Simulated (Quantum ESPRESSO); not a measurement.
# 1T-ZrS2, layer by layer, part 3 of 7

Wanted: polarisability and band edges of 1T-ZrS2, layer by layer.

Quantum ESPRESSO 7.5; plane-wave DFT, PBE, GBRV ultrasoft pseudopotentials.

So far. Step 2 (Variable-cell relaxation, 1 layer):  The last row is no step: it is a fresh SCF in the final cell with a new plane-wave basis, +0 meV from the row before. Step 3 (SCF with pw.x, 1 layer: no field): The run needed 13 iterations to bring the estimated error under 1e-09 Ry; the largest force on any atom, held or free, is 0.08 eV/Å.

## Step 6: SCF with pw.x, 1 layer: field −0.1 V/Å

The field is reversed. With a mirror plane this checks symmetry and convergence alone; for a polar sheet it tests linearity.

Input file n1.f2.in:

```
&control
  prefix = 'n1.f2'
  outdir = './out'
  pseudo_dir = './pseudo'
  calculation = 'scf'
  tprnfor = .true.
  tefield = .true.
  dipfield = .true.
/
&system
  ibrav = 0
  nat = 3
  ntyp = 2
  ecutwfc = 40
  ecutrho = 200
  occupations = 'smearing'
  smearing = 'fd'
  degauss = 0.004
  edir = 3
  emaxpos = 0.97
  eopreg = 0.04
  eamp = -0.00194469
  nbnd = 16
/
&electrons
  conv_thr = 1e-09
  mixing_beta = 0.4
  electron_maxstep = 120
  mixing_mode = 'plain'
  startingpot = 'file'
/
ATOMIC_SPECIES
  S   32.0600  s_pbe_v1.4.uspp.F.UPF
  Zr  91.2240  zr_pbe_v1.uspp.F.UPF
CELL_PARAMETERS angstrom
  3.64791669700000 0.00000000000000 0.00000000000000
  -1.82395834800000 3.15918853000000 0.00000000000000
  0.00000000000000 0.00000000000000 20.15080413000000
ATOMIC_POSITIONS crystal
  S   0.666666666700 0.333333333300 0.427650049800
  Zr  0.000000000000 0.000000000000 0.500000000000
  S   0.333333333300 0.666666666700 0.572349950200
K_POINTS automatic
  12 12 1 0 0 0
```

Launch:

```console
$ cp -r out/n1.f0.save out/n1.f2.save
$ OMP_NUM_THREADS=1 mpirun -n 4 pw.x -nk 4 -in n1.f2.in > n1.f2.out
```

What it wrote:

```text
[banner, memory and clock lines left out]
Program PWSCF v.7.5 starts
[citation notice left out]

[...]
bravais-lattice index     =            0
     lattice parameter (alat)  =       6.8936  a.u.
     unit-cell volume          =    1567.1459 (a.u.)^3
     number of atoms/cell      =            3
     number of atomic types    =            2
     number of electrons       =        24.00
     number of Kohn-Sham states=           16
     kinetic-energy cutoff     =      40.0000  Ry
     charge density cutoff     =     200.0000  Ry
     scf convergence threshold =      1.0E-09
     mixing beta               =       0.4000
     number of iterations used =            8  plain     mixing
     Exchange-correlation= SLA  PW   PBE  PBE
                           (   1   4   3   4   0   0   0)

[...]
PseudoPot. # 1 for S  read from file:
     ./pseudo/s_pbe_v1.4.uspp.F.UPF
     Pseudo is Ultrasoft + core correction, Zval =  6.0
     Generated by new atomic code, or converted to UPF format
     Using radial grid of  907 points,  6 beta functions with:
                l(1) =   0
                l(2) =   0
                l(3) =   1
                l(4) =   1
                l(5) =   2
                l(6) =   2
     Q(r) pseudized with  8 coefficients,  rinner =    1.300   1.300   1.300
                                                       1.300   1.300

     PseudoPot. # 2 for Zr read from file:
     ./pseudo/zr_pbe_v1.uspp.F.UPF
     Pseudo is Ultrasoft + core correction, Zval = 12.0
     Generated by new atomic code, or converted to UPF format
     Using radial grid of  887 points,  6 beta functions with:
                l(1) =   0
                l(2) =   0
                l(3) =   1
                l(4) =   1
                l(5) =   2
                l(6) =   2
     Q(r) pseudized with  6 coefficients,  rinner =    1.200   1.200   1.200
                                                       1.200   1.200

     atomic species   valence    mass     pseudopotential
     S                 6.00    32.06000     S ( 1.00)
     Zr               12.00    91.22400     Zr( 1.00)

     No symmetry found

[...]
number of k points=    74  Fermi-Dirac smearing, width (Ry)=  0.0040
[...]
Dense  grid:    74787 G-vectors     FFT dimensions: (  32,  32, 180)

     Smooth grid:    53409 G-vectors     FFT dimensions: (  27,  27, 160)

     The initial density is read from file :
     ./out/n1.f2.save/charge-density

     negative rho (up, down):  6.343E-02 0.000E+00

     Adding external electric field

     Computed dipole along edir(3) :
        Dipole                0.0000 Ry au,          0.0000 Debye
        Dipole field          0.0000 Ry au,

        E field amplitude [Ha a.u.]: -1.9447E-03
        Potential amp.       -0.1422 Ry
        Total length         36.5563 bohr

     Starting wfcs are   21 randomized atomic wfcs

     per-process dynamical memory:    77.6 Mb

     Self-consistent Calculation

     iteration #  1     ecut=    40.00 Ry     beta= 0.40
     Davidson diagonalization with overlap
     ethr =  1.00E-05,  avg # of iterations = 12.5

     negative rho (up, down):  6.345E-02 0.000E+00

     Adding external electric field

     Computed dipole along edir(3) :
        Dipole               -0.1701 Ry au,         -0.4323 Debye
        Dipole field         -0.0014 Ry au,

        E field amplitude [Ha a.u.]: -1.9447E-03
        Potential amp.       -0.0425 Ry
        Total length         36.5563 bohr

     total energy              =    -147.68993817 Ry
     estimated scf accuracy    <       0.00645972 Ry

     iteration #  2     ecut=    40.00 Ry     beta= 0.40
[...]
negative rho (up, down):  6.344E-02 0.000E+00

[...]
Dipole               -0.0548 Ry au,         -0.1394 Debye
[...]
E field amplitude [Ha a.u.]: -1.9447E-03
[...]
total energy              =    -147.68952336 Ry
     estimated scf accuracy    <       0.03921485 Ry

     iteration #  3     ecut=    40.00 Ry     beta= 0.40
[...]
negative rho (up, down):  6.344E-02 0.000E+00

[...]
Dipole               -0.0525 Ry au,         -0.1335 Debye
[...]
E field amplitude [Ha a.u.]: -1.9447E-03
[...]
total energy              =    -147.69320656 Ry
     estimated scf accuracy    <       0.00009132 Ry

     iteration #  4     ecut=    40.00 Ry     beta= 0.40
[...]
negative rho (up, down):  6.344E-02 0.000E+00

[...]
Dipole               -0.0556 Ry au,         -0.1413 Debye
[...]
E field amplitude [Ha a.u.]: -1.9447E-03
[...]
total energy              =    -147.69327113 Ry
     estimated scf accuracy    <       0.00003285 Ry

     iteration #  5     ecut=    40.00 Ry     beta= 0.40
[...]
negative rho (up, down):  6.344E-02 0.000E+00

[...]
Dipole               -0.0567 Ry au,         -0.1442 Debye
[...]
E field amplitude [Ha a.u.]: -1.9447E-03
[...]
total energy              =    -147.69327296 Ry
     estimated scf accuracy    <       0.00000349 Ry

     iteration #  6     ecut=    40.00 Ry     beta= 0.40
[...]
negative rho (up, down):  6.344E-02 0.000E+00

[...]
Dipole               -0.0570 Ry au,         -0.1450 Debye
[...]
E field amplitude [Ha a.u.]: -1.9447E-03
[...]
total energy              =    -147.69327385 Ry
     estimated scf accuracy    <       0.00000013 Ry

     iteration #  7     ecut=    40.00 Ry     beta= 0.40
[...]
negative rho (up, down):  6.344E-02 0.000E+00

[...]
Dipole               -0.0569 Ry au,         -0.1446 Debye
[...]
E field amplitude [Ha a.u.]: -1.9447E-03
[...]
total energy              =    -147.69327394 Ry
     estimated scf accuracy    <       0.00000014 Ry

     iteration #  8     ecut=    40.00 Ry     beta= 0.40
[...]
negative rho (up, down):  6.343E-02 0.000E+00

[...]
Dipole               -0.0569 Ry au,         -0.1446 Debye
[...]
E field amplitude [Ha a.u.]: -1.9447E-03
[...]
total energy              =    -147.69327396 Ry
     estimated scf accuracy    <          1.3E-09 Ry

     iteration #  9     ecut=    40.00 Ry     beta= 0.40
[...]
negative rho (up, down):  6.343E-02 0.000E+00

[...]
Dipole               -0.0569 Ry au,         -0.1447 Debye
[...]
E field amplitude [Ha a.u.]: -1.9447E-03
[...]
total energy              =    -147.69327395 Ry
     estimated scf accuracy    <          9.3E-09 Ry

     iteration # 10     ecut=    40.00 Ry     beta= 0.40
[...]
negative rho (up, down):  6.343E-02 0.000E+00

[...]
Dipole               -0.0569 Ry au,         -0.1447 Debye
[...]
E field amplitude [Ha a.u.]: -1.9447E-03
[...]
End of self-consistent calculation

          k = 0.0000 0.0000 0.0000 (  6623 PWs)   bands (ev):

   -51.3574 -29.4246 -29.2667 -29.2667 -14.9371 -13.7808  -6.2655  -5.1077
    -5.1077  -3.3741  -2.4917  -2.4917  -0.8052  -0.8052   0.0872   2.7416

          k = 0.0000 0.0962 0.0000 (  6608 PWs)   bands (ev):

   -51.3560 -29.4205 -29.2856 -29.2707 -14.8648 -13.7912  -6.1752  -5.2662
    -5.0646  -3.2022  -2.9637  -2.6968  -0.7368  -0.5546   0.1881   2.3807

[...]
the Fermi energy is    -1.9636 ev

!    total energy              =    -147.69327396 Ry
     estimated scf accuracy    <          6.2E-11 Ry
     smearing contrib. (-TS)   =      -0.00000017 Ry
     internal energy E=F+TS    =    -147.69327379 Ry

     The total energy is F=E-TS. E is the sum of the following terms:
     one-electron contribution =    -737.21086749 Ry
     hartree contribution      =     368.54403552 Ry
     xc contribution           =     -34.68240700 Ry
     ewald contribution        =     255.65616064 Ry
     electric field correction =      -0.00019546 Ry

     convergence has been achieved in  10 iterations

     negative rho (up, down):  6.343E-02 0.000E+00

     Forces acting on atoms (cartesian axes, Ry/au):

     atom    1 type  1   force =    -0.00000000    0.00000003   -0.00225546
     atom    2 type  2   force =    -0.00000001   -0.00000004   -0.00158131
     atom    3 type  1   force =     0.00000001    0.00000001    0.00383677

     Total force =     0.004723     Total SCF correction =     0.000015

[...]
```

The job ended after 90 s (4 MPI ranks of Arm Neoverse N1, shared host; peak memory 0.63 GiB).

This step gave:

```
Fermi energy                         : -1.964 eV
dipole along the normal              : -0.03013 e·Å
valence top, on the run's zero       : -2.492 eV
conduction bottom, on the run's zero : -1.382 eV
```

## Step 7: Electrostatic potential, 1 layer

Input file n1.f1.pot.in:

```
&inputpp
  prefix = 'n1.f1'
  outdir = './out'
  filplot = 'n1.f1.pot.dat'
  plot_num = 11
/
```

Launch:

```console
$ OMP_NUM_THREADS=1 mpirun -n 4 pp.x -in n1.f1.pot.in > n1.f1.pot.out
```

The job ended after 1.3 s (4 MPI ranks; peak memory 0.1 GiB; 4.9 s of CPU time).

Read from the output:

```
slope of the potential above                                          : 0.1000 eV/Å
upper vacuum line continued to the top atoms, over the valence top    : 6.315 eV
slope of the potential below                                          : 0.09999 eV/Å
lower vacuum line continued to the bottom atoms, over the valence top : 6.497 eV
```

The slope in the vacuum is 0.100 eV/Å for an applied 0.10 V/Å, as it should be.

(Part 3 of 7 ends here.)

[Logs are printed without paths, hosts, clocks, repeated set-up lines and the standing remarks that a program may print on its own settings, such as how far it seeks lower states.]

[Hosts, paths, dates, database ids (printed as entryN), source tags and the programs' standing remarks are cut or masked in the printed files.]

[Maps of the electrostatic potential energy from the unnamed code leave out the sawtooth potential of an applied field or a dipole correction, so their vacuum need not be flat; planar profiles and work functions include it.]
